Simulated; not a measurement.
## One crystal, many levels of theory: PtSe2/PtSe2 (1T bilayer)

Wanted: a ladder of band gaps for PtSe2/PtSe2 (1T bilayer), from density functionals to G0W0.

Calculated with an electronic-structure code; density functionals, hybrids and G0W0, plane waves, PAW.

## 1. Set-up

The cell holds 6 atoms: 2 Pt and 4 Se. Cell: a = 3.710 Å, b = 3.710 Å, c = 39.600 Å, α = 90.0°, β = 90.0°, γ = 120.0°. It derives from Pt1Se2. Regions: layer 1 (PtSe2), 3 atoms (1 Pt and 2 Se); layer 2 (PtSe2), 3 atoms (1 Pt and 2 Se). Vacuum lies along c.

The structure was relaxed with PBE-D3(BJ). At the settings of the band run the largest force is still 0.10 eV/Å. The runs that relaxed it are not among those shown. Spin-orbit coupling is left out unless a step names it. The Coulomb interaction is cut off across the vacuum.

The logs state that the PAW files were generated under PBE.

## 2. PBE on the 6×6×1 mesh

Levels along a band path and on the mesh show where this functional puts the band edges.

This step: DFT, PBE, plane waves, PAW; PAW set soft_1.

input.yaml reads:

```yaml
crystal:
  lattice:
    - [3.7096870707, 0.0, 0.0]
    - [-1.8548435354, 3.2126832433, 0.0]
    - [0.0, 0.0, 39.6]
  atoms:
    - { symbol: Pt, position: [0.0, 0.0, 0.4298689117] }
    - { symbol: Se, position: [0.3333333333, 0.6666666667, 0.4631409329] }
    - { symbol: Se, position: [0.6666666667, 0.3333333333, 0.3963767553] }
    - { symbol: Pt, position: [0.3333333333, 0.6666666667, 0.5701310883] }
    - { symbol: Se, position: [0.6666666667, 0.3333333333, 0.6036232447] }
    - { symbol: Se, position: [0.0, 0.0, 0.5368590671] }
  periodic: [true, true, false]
kpoints:
  mp_grid: { grid: [6, 6, 1] }
  band_path:
    path:
      - [0, 0, 0]
      - [0.5, 0, 0]
      - [0.3333333333333, 0.3333333333333, 0]
      - [0, 0, 0]
    npoints: 10
hamiltonian:
  xc: pbe
  pseudopotentials: { kind: paw, paw: { folder: soft_1 } }
scf:
  occupations: { method: fermi_dirac, width: 0.02 }
  n_extra_bands: 6
output:
  eigenvalues: true
  forces: true
  stress: true
  write_density: true
  write_potential: true
  elf: true
  volumetric_format: npy
```

The run is started by

```console
> dft run input.yaml --threads 3 --pin off --max-ram 92160MiB --backend cuda --events-out ev --progress --plain --runs-dir out --devices 1 --max-vram 13GiB
```

Numbers of over 12 decimals in the logs are rounded to 6 here.

Log:

```text
scf.n_extra_bands = 6 over 50 filled bands (N_el = 100.0): the run solves 56 bands
GPUs: using 1 of 1 available (devices: 1).
Engine: dft, x86_64-unknown-linux-gnu
Pseudopotentials: kind: paw
Pseudopotential: Pt, paw, valence charge 18, recommended cutoff 420 eV (normal), soft_1/Pt.paw
Pseudopotential: Se, paw, valence charge 16, recommended cutoff 420 eV (normal), soft_1/Se.paw
Functional definition: PBE
  parameter kappa = 0.804
  parameter beta = 0.066725
  exchange = pbe_x(kappa = kappa, mu = beta*pi^2/3)
  correlation = pbe_c(beta = beta)
device memory: the entry about to start is reckoned to put 5.9 GiB on a device that reports 36.6 GiB free (of which the cap on the GPU budget leaves the run 13.0 GiB)
GPU FFT provider: cuFFT
GPU libraries: cuBLAS 13.8.2, cuFFT 12.4.0, cuSOLVER 12.3.4
Crystal: 6 atoms, lattice volume = 471.955 Å³
Basis set: ecut = 420 eV, 9289 PW (Γ), exchange–correlation on 50×50×540 points (8 copies of the dense FFT grid, shifted against one another)
Bands: 56, of which v1, the nominal top of the filled ones, is band 50 counted from 1 (49 counted from 0)
Symmetry: 12 space group operations
Space group: P-3m1 (ITA 164), of the structure as read, at distance tolerance 7.8e-5 Å
k-points: 7 of 36
Non-local potential: Pt, projectors of the file, l = 0: 3, l = 1: 2, l = 2: 2, l = 3: 1
Non-local potential: Se, projectors of the file, l = 0: 2, l = 1: 2, l = 2: 3, l = 3: 1
PAW form: soft (Blöchl's): semilocal exchange-correlation on the pseudo side does not see the compensation charge
PAW one-centre angular grid: Pt, 590 points (default); XC on 64 Gauss nodes
PAW one-centre angular grid: Se, 590 points (default); XC on 64 Gauss nodes
Initial density: superposition of atomic densities (neutral atoms: chi_scale 0, normalization atom)
Initial wavefunctions: pseudopotential atomic-orbital guess
GPU buffer pool allocated for 168750 grid points (all kernels)
GPU transforms: local potential and band sums: pruned to the plane-wave sphere, on 25×25×270
Functional: x = pbe(κ = 0.804, μ = 0.219515), c = pbe(β = 0.066725)
SCF iter   1: F=—  HF=-46929.670031 eV  |F-HF|=—  |Δ(HF+E_count)|=         —  Δρ=4.14e-2  dr2=8.88e0  ethr=3.10e-3  ⟨swp⟩=13.0  Hψ=2031  notcnv=0
preconditioner: auto → Resta (q_TF=auto, 2.107 Å⁻¹)  ε∞=3.0  [insulator: Δε(μ)=1.257 eV  Ē_g=8.022 eV  σ=0.020 eV  W_gap=1.00  n_scr=80 (ndim 8)  ℏωp=11.3 eV  f_vac=0.706  D(μ)=0.00/eV (n_scr^D=0)  ε∞_Penn≈3.0  vacuum switching on, ρ_ref=4.7e-3 e/Å³]
SCF iter   2: F=—  HF=-46928.707382 eV  |F-HF|=—  |Δ(HF+E_count)|=   9.63e-1  Δρ=2.00e-2  dr2=3.46e0  ethr=3.10e-3  ⟨swp⟩=4.0  Hψ=1020  notcnv=0  defer=14
SCF iter   3: F=—  HF=-46928.101009 eV  |F-HF|=—  |Δ(HF+E_count)|=   6.06e-1  Δρ=9.16e-3  dr2=1.76e-1  ethr=3.10e-3  ⟨swp⟩=3.0  Hψ=700  notcnv=0  defer=9
SCF iter   4: F=—  HF=-46928.085302 eV  |F-HF|=—  |Δ(HF+E_count)|=   1.57e-2  Δρ=2.65e-3  dr2=3.05e-1  ethr=1.76e-4  ⟨swp⟩=4.0  Hψ=769  notcnv=0  defer=9
SCF iter   5: F=—  HF=-46928.063129 eV  |F-HF|=—  |Δ(HF+E_count)|=   2.22e-2  Δρ=8.16e-4  dr2=1.28e-2  ethr=1.76e-4  ⟨swp⟩=3.9  Hψ=613  notcnv=0  defer=9
SCF iter   6: F=—  HF=-46928.061679 eV  |F-HF|=—  |Δ(HF+E_count)|=   1.45e-3  Δρ=2.64e-4  dr2=3.01e-4  ethr=1.28e-5  ⟨swp⟩=2.9  Hψ=697  notcnv=0  defer=10
SCF iter   7: F=—  HF=-46928.061704 eV  |F-HF|=—  |Δ(HF+E_count)|=   2.50e-5  Δρ=8.37e-5  dr2=1.99e-4  ethr=3.01e-7  ⟨swp⟩=4.7  Hψ=1065  notcnv=0  defer=10
SCF iter   8: F=—  HF=-46928.061820 eV  |F-HF|=—  |Δ(HF+E_count)|=   1.17e-4  Δρ=3.51e-5  dr2=1.76e-5  ethr=1.99e-7  ⟨swp⟩=2.6  Hψ=545  notcnv=0  defer=10
SCF iter   9: F=—  HF=-46928.062123 eV  |F-HF|=—  |Δ(HF+E_count)|=   3.03e-4  Δρ=8.40e-6  dr2=2.66e-6  ethr=1.76e-8  ⟨swp⟩=3.1  Hψ=670  notcnv=0  defer=10
SCF iter  10: F=—  HF=-46928.062123 eV  |F-HF|=—  |Δ(HF+E_count)|=   2.67e-7  Δρ=2.87e-6  dr2=3.52e-7  ethr=2.66e-9  ⟨swp⟩=2.7  Hψ=682  notcnv=0  defer=10
SCF iter  11: F=-46928.062124 eV  HF=-46928.062124 eV  |F-HF|=1.13e-9  |Δ(HF+E_count)|=   9.32e-8  Δρ=8.39e-7  dr2=1.50e-8  ethr=1.00e-10  ⟨swp⟩=25.9  Hψ=4151  notcnv=0
SCF 1 converged in 11 iterations: F = -46928.062124 eV  dr2 = 1.50e-8
[...]
device memory: the entry about to start is reckoned to put 4.3 GiB on a device that reports 45.9 GiB free (of which the cap on the GPU budget leaves the run 13.0 GiB)
NSCF: frozen V_eff on 31 k-points
WARN: The input density's exchange-correlation potential varies sharply where the density is thin. Do not read a vacuum level from v_tot or v_xc, or from such a field of the output density. On a cell that repeats whose density bears no net charge and no dipole along the vacuum's axis use v_es (v_loc + v_h of the components); under efield.dipole_correction with no amplitude use v_es + v_field, which holds any external [...]
SCF converged after 11 iterations
Free energy (F): -46928.062124 eV
Harris-Foulkes:  -46928.062124 eV  (|F-HF|=1.13e-9)
Internal energy: -46928.062124 eV  (E = F + TS)
E sigma→0 (E₀):  -46928.062124 eV
Fermi energy:    -4.746768 eV
--- Per-component energies (eV) ---
  E_band       = -3696.927766
  E_kinetic    = 1633.751089
  E_local      = -504146.513282  (includes V_loc(G=0)·N_el)
  E_nonlocal   = -1008.897601
  E_hartree    = 251059.342319
  E_xc         = -804.756316
  E_vxc        = -903.872254  (∫ρ·V_xc dr)
  E_paw        = -27488.933426  (= ΣΔE_a)
  E_vpaw       = -1390.040096  (= ΣTr[D̂ρ^β])
  E_aug_tail   = 0.000765  (compensation charges beyond the density's cutoff)
  E_ewald      = 233827.944328
  E_smearing   = -0.000000  (= −TS)
  E_closure    = 0.000000  (closes the sum)
  Σ components = -46928.062124   (vs F -46928.062124, Δ=0.00e0)
--- Forces (eV/Å), atoms counted from 1 ---
  atom   1  Pt    -0.00000000    -0.00000000    -0.08289178
  atom   2  Se     0.00000000    -0.00000000    -0.04586802
  atom   3  Se    -0.00000000    -0.00000000    -0.10272771
  atom   4  Pt     0.00000000     0.00000000     0.08289178
  atom   5  Se     0.00000000     0.00000000     0.10272771
  atom   6  Se    -0.00000000     0.00000000     0.04586802
  max |Σ_I F_I| component: 6.94e-18 eV/Å
--- 2D stress c σ (N/m, compression-positive) ---
        3.005509      -0.000000       0.000000
       -0.000000       3.005509       0.000000
        0.000000       0.000000       0.000000
  P = ½ c Tr σ = 3.0055 N/m
--- Band table (eV; the first three rows and the last of 7) ---
  k-point 0: bands = [... 46 lower, -5.7699, -5.6287, -5.6287, -5.5012, -2.7966, -2.7966, -2.6679, -2.6679, ... 2 higher]
  k-point 1: bands = [... 46 lower, -5.8689, -5.8481, -5.6820, -5.2331, -4.0937, -3.7967, -3.1566, -2.9430, ... 2 higher]
  k-point 2: bands = [... 46 lower, -6.6057, -6.4913, -6.4478, -6.0830, -4.1533, -3.4445, -3.2588, -2.9467, ... 2 higher]
  k-point 6: bands = [... 46 lower, -6.7206, -6.6169, -6.6158, -6.6158, -4.2808, -3.9191, -3.9191, -3.5490, ... 2 higher]
```

Run time: 6 s. Hardware: 1 × NVIDIA H100 80GB HBM3 (shared by 6 runs) with 3 threads of AMD EPYC 7R13 (Zen 3), shared host; peak memory 1.1 GiB; 10 s of CPU time.

Reading the cycles: dr2 is the Hartree energy of the density residual (eV), the measure of convergence; HF is the Harris–Foulkes estimate of the energy, which meets the free energy F at convergence.

This step gave:

```
filled bands                    : 50
gap                             : 0.6581 eV
valence top at                  : k = (0.067, 0.067, 0.000)
conduction bottom at            : k = (0.250, 0.000, 0.000)
least direct gap                : 1.103 eV
cell height                     : 39.6 Å
thickness between outer atoms   : 8.207 Å
ionisation potential (top face) : 5.137 eV
electron affinity (top face)    : 4.478 eV
```

Over mesh and path the gap is 0.658 eV, from k = (0.067, 0.067, 0.000) to k = (0.250, 0.000, 0.000). The least direct gap found is 1.103 eV, at k = (0.200, 0.000, 0.000). On the 6×6×1 mesh alone the same run gives 0.952 eV, so that mesh misses an edge of PBE: 0.952 − 0.658 = +0.294 eV. The program's warnings for this run: xc potential rough in thin density.

## 3. PBE+SOC on the 6×6×1 mesh

This run has two-component orbitals with spin-orbit coupling.

This step: DFT, PBE with spin-orbit coupling, plane waves, PAW; PAW set soft_1.

Edit input.yaml of step 2 so:

```diff
@@ -17,13 +17,18 @@
     path:
-      - [0, 0, 0]
-      - [0.5, 0, 0]
-      - [0.3333333333333, 0.3333333333333, 0]
-      - [0, 0, 0]
-    npoints: 10
+      - [0.0, 0.0, 0.0]
+      - [0.5, 0.0, 0.0]
+      - [0.3333333333, 0.3333333333, 0.0]
+      - [0.0666666667, 0.0666666667, 0.0]
+      - [0.25, 0.0, 0.0]
+      - [0.2, 0.0, 0.0]
+    npoints: 1
 hamiltonian:
   xc: pbe
-  pseudopotentials: { kind: paw, paw: { folder: soft_1 } }
+  pseudopotentials: { kind: paw_fr, paw: { folder: soft_1 } }
 scf:
   occupations: { method: fermi_dirac, width: 0.02 }
-  n_extra_bands: 6
+  n_extra_bands: 12
+magnetization:
+  noncollinear: true
+  spin_orbit: true
 output:
@@ -32,5 +37 @@
   stress: true
-  write_density: true
-  write_potential: true
-  elf: true
-  volumetric_format: npy
```

Log:

```text
[...]
GPUs: using 1 of 1 available (devices: 1).
[...]
non-collinear run that drives no moment, with spin-orbit: no starting moment large enough to seed its density (crystal.atoms[].spin), no starting occupations that ask for one, no magnetisation constraint and no magnetic field, so the semilocal B_xc is pinned to zero
[...]
GPU FFT provider: cuFFT
GPU libraries: cuBLAS 13.8.2, cuFFT 12.4.0, cuSOLVER 12.3.4
Crystal: 6 atoms, lattice volume = 471.955 Å³
Basis set: ecut = 420 eV, 9289 PW (Γ), exchange–correlation on 50×50×540 points (8 copies of the dense FFT grid, shifted against one another)
Bands: 112, of which v1, the nominal top of the filled ones, is band 100 counted from 1 (99 counted from 0)
Symmetry: 12 space group operations + 12 with time reversal
[...]
k-points: 7 of 36
[...]
atom   2  Se     0.00000000     0.00000000    -0.02608647
  atom   3  Se    -0.00000000    -0.00000000    -0.11957669
  atom   4  Pt     0.00000000     0.00000000     0.08753988
  atom   5  Se     0.00000000     0.00000000     0.11957669
  atom   6  Se    -0.00000000     0.00000000     0.02608647
  max |Σ_I F_I| component: 3.12e-17 eV/Å
--- 2D stress c σ (N/m, compression-positive) ---
        3.069398      -0.000000       0.000000
        0.000000       3.069398       0.000000
        0.000000       0.000000       0.000000
  P = ½ c Tr σ = 3.0694 N/m
--- Band table (eV; the first three rows and the last of 7) ---
  k-point 0: bands = [... 96 lower, -5.4265, -5.4265, -5.3981, -5.3981, -2.8170, -2.8170, -2.7796, -2.7796, ... 8 higher]
  k-point 1: bands = [... 96 lower, -5.5996, -5.5996, -5.1756, -5.1756, -4.0859, -4.0859, -3.7948, -3.7948, ... 8 higher]
  k-point 2: bands = [... 96 lower, -6.2814, -6.2814, -5.9809, -5.9809, -4.1275, -4.1275, -3.4367, -3.4367, ... 8 higher]
  k-point 6: bands = [... 96 lower, -6.5399, -6.5399, -6.5145, -6.5145, -4.2658, -4.2658, -3.9125, -3.9125, ... 8 higher]
[key lines of the parts left out:]
SCF converged after 10 iterations
Magnetization: |M| = 0.0000 μB,  M = (+0.0000, +0.0000, +0.0000) μB
Free energy (F): -46998.038325 eV
Fermi energy:    -4.710722 eV
```

Elapsed: 9.6 s, on 1 × NVIDIA H100 80GB HBM3 (shared by 6 runs) with 3 threads; peak memory 1.3 GiB; 15 s of CPU time.

This step gave:

```yaml
gap: 0.6406 eV
valence_top_at: k = (0.067, 0.067, 0.000)
conduction_bottom_at: k = (0.250, 0.000, 0.000)
least_direct_gap: 1.034 eV
cell_height: 39.6 Å
thickness_between_outer_atoms: 8.207 Å
ionisation_potential_top_face: 5.090 eV
electron_affinity_top_face: 4.450 eV
```

Over mesh and listed points the gap is 0.641 eV, from k = (0.067, 0.067, 0.000) to k = (0.250, 0.000, 0.000). The least direct gap found is 1.034 eV, at k = (0.200, 0.000, 0.000). On the 6×6×1 mesh alone the same run gives 0.910 eV, so that mesh misses an edge of PBE+SOC: 0.910 − 0.641 = +0.269 eV. PBE+SOC against PBE: 0.641 − 0.658 = −0.017 eV, with the same mesh, set of files (read in its fully relativistic form for the spin-orbit run) and cutoff, and both edges at the same k points. The spin-orbit run sees mesh and listed points alone, so its gap is an upper bound: the coupling can move an edge off these points, and the change over the zone, its sign included where it is small, is not known.

## 4. HSE06 on the 6×6×1 mesh

HSE06 mixes in a quarter of exact exchange at short range.

This step: DFT, HSE06, plane waves, PAW; PAW set soft_1.

Edit input.yaml of step 3 so:

```diff
@@ -25,13 +25,8 @@
 hamiltonian:
-  xc: pbe
-  pseudopotentials: { kind: paw_fr, paw: { folder: soft_1 } }
+  xc: hse06
+  pseudopotentials: { kind: paw, paw: { folder: soft_1 } }
 scf:
-  occupations: { method: fermi_dirac, width: 0.02 }
-  n_extra_bands: 12
-magnetization:
-  noncollinear: true
-  spin_orbit: true
+  occupations: { method: fixed }
+  n_extra_bands: 6
 output:
   eigenvalues: true
-  forces: true
-  stress: true
```

Log:

```text
[...]
GPUs: using 1 of 1 available (devices: 1).
[...]
davidson cushion auto → on  (no smearing: the cushion is to keep the highest requested band from converging to the state above it; pin scf.eigensolver.cushion to override)
[...]
GPU FFT provider: cuFFT
GPU libraries: cuBLAS 13.8.2, cuFFT 12.4.0, cuSOLVER 12.3.4
Crystal: 6 atoms, lattice volume = 471.955 Å³
Basis set: ecut = 420 eV, 9289 PW (Γ)
[...]
k-point 0: bands = [... 46 lower, -6.2364, -6.0803, -6.0803, -5.8901, -2.6201, -2.6201, -2.4787, -2.4787, ... 2 higher]
  k-point 1: bands = [... 46 lower, -6.4687, -6.4131, -6.2290, -5.7070, -4.0048, -3.6935, -2.9771, -2.7401, ... 2 higher]
  k-point 2: bands = [... 46 lower, -7.3279, -7.1852, -7.1456, -6.7108, -4.0388, -3.2824, -3.0718, -2.7217, ... 2 higher]
  k-point 6: bands = [... 46 lower, -7.6802, -7.5611, -7.5298, -7.5298, -4.1646, -3.7548, -3.7548, -3.3403, ... 2 higher]
  the weakly bound empty levels are not read free of the cell's end (exact_exchange)
[key lines of the parts left out:]
Free energy (F): -46938.373309 eV
Fermi energy:    -5.707035 eV
```

It took 51 s on 1 × NVIDIA H100 80GB HBM3 (shared by 6 runs) with 3 threads; peak memory 2 GiB; 86 s of CPU time.

This step gave:

| Property | Result |
| --- | --- |
| gap | 1.189 eV |
| valence top at | k = (0.067, 0.067, 0.000) |
| conduction bottom at | k = (0.250, 0.000, 0.000) |
| least direct gap | 1.678 eV |
| ionisation potential (top face) | 5.581 eV |
| electron affinity (top face) | 4.392 eV |
| exact-exchange fraction | 0.25 |

Over mesh and listed points the gap is 1.189 eV, from k = (0.067, 0.067, 0.000) to k = (0.250, 0.000, 0.000). The least direct gap found is 1.678 eV, at k = (0.200, 0.000, 0.000). On the 6×6×1 mesh alone the same run gives 1.542 eV, so that mesh misses an edge of HSE06: 1.542 − 1.189 = +0.353 eV. HSE06 against PBE: 1.189 − 0.658 = +0.531 eV, with the same mesh, files and cutoff, and both edges at the same k points.

## 5. G0W0@PBE, 6×6×1 mesh, 766 empty bands, screening to 80 eV, PAW set soft_1 files

G0W0 replaces the xc potential by a self-energy built once from the orbitals of the start. Levels are corrected in the window of bands that the input names, at points of the mesh.

This step: G0W0 on PBE, plane waves, PAW; PAW set soft_1.

Edit input.yaml of step 4 so:

```diff
@@ -15,13 +15,4 @@
   mp_grid: { grid: [6, 6, 1] }
-  band_path:
-    path:
-      - [0.0, 0.0, 0.0]
-      - [0.5, 0.0, 0.0]
-      - [0.3333333333, 0.3333333333, 0.0]
-      - [0.0666666667, 0.0666666667, 0.0]
-      - [0.25, 0.0, 0.0]
-      - [0.2, 0.0, 0.0]
-    npoints: 1
 hamiltonian:
-  xc: hse06
+  xc: pbe
   pseudopotentials: { kind: paw, paw: { folder: soft_1 } }
@@ -29,4 +20,8 @@
   occupations: { method: fixed }
-  n_extra_bands: 6
-output:
-  eigenvalues: true
+  convergence: { dr2_threshold: 1.0e-10 }
+gw:
+  n_empty_bands: 766
+  ecut_chi: 80.0
+  qp_bands: [v2, c2]
+  qp_kpoints: band_edges
+  screening: { model: contour_deformation }
```

Log:

```text
GPUs: using 1 of 1 available (devices: 1).
[...]
GPU FFT provider: cuFFT
GPU libraries: cuBLAS 13.8.2, cuFFT 12.4.0, cuSOLVER 12.3.4
Crystal: 6 atoms, lattice volume = 471.955 Å³
Basis set: ecut = 420 eV, 9289 PW (Γ)
Bands: 60, of which v1, the nominal top of the filled ones, is band 50 counted from 1 (49 counted from 0)
Symmetry: 12 space group operations
[...]
k-points: 7 of 36
[...]
1    52     -3.7965   -16.2349    -2.6841   -19.2863  0.7163    -3.4230    -3.4294  root
[...]
6    49     -6.6156   -24.8684     3.3359   -21.2609  0.6921    -6.8910    -6.8872  root
     6    50     -6.6156   -24.8684     3.3359   -21.2609  0.6921    -6.8910    -6.8872  root
     6    51     -4.2807   -15.3498    -2.8341   -18.5200  0.7210    -3.9405    -3.9447  root
     6    52     -3.9190   -15.9326    -3.0032   -19.3334  0.7118    -3.5141    -3.5214  root
[key lines of the parts left out:]
SCF converged after 15 iterations
Free energy (F): -46928.062055 eV
Fermi energy:    -5.232914 eV
```

The job ended after 53 s (1 × NVIDIA H100 80GB HBM3 (shared by 6 runs) with 3 threads; peak memory 2.8 GiB; 81 s of CPU time).

This step gave:

```
bands summed                                    : 816
plane waves in the screening matrix             : 795
G0W0 gap over the corrected points              : 1.517 eV
k of the valence top                            : 0, 0.1667, 0
k of the conduction bottom                      : 0.3333, 0.3333, 0
starting gap on the mesh                        : 0.9522 eV
Z at the valence top                            : 0.7174
Z at the conduction bottom                      : 0.7210
least direct G0W0 gap over the corrected points : 1.719 eV
```

Over 6 of 7 irreducible mesh points the G0W0 gap is 1.517 eV, from k = (0.000, 0.167, 0.000) to k = (0.333, 0.333, 0.000). The PBE gap of this run on the mesh is 0.952 eV. The two states that bound the G0W0 gap lie that far apart at the start, so the correction of the gap is 1.517 − 0.952 = +0.565 eV.

(Part 1 of 2 ends here.)

[Paths, hosts, dates, memory and timing lines, banners, echoed tables and standing remarks are left out of the program output.]

[Logs are printed without paths, hosts, clocks, repeated set-up lines and the standing remarks that a program may print on its own settings, such as how far it seeks lower states.]

[Runs of the session that timed out or met a known fault of the program may be left out.]

[Cells called generated may have been cut or substituted from an entry of the Crystallography Open Database or the Materials Project.]

[Hosts, paths, dates, database ids (printed as entryN), source tags and the programs' standing remarks are cut or masked in the printed files.]
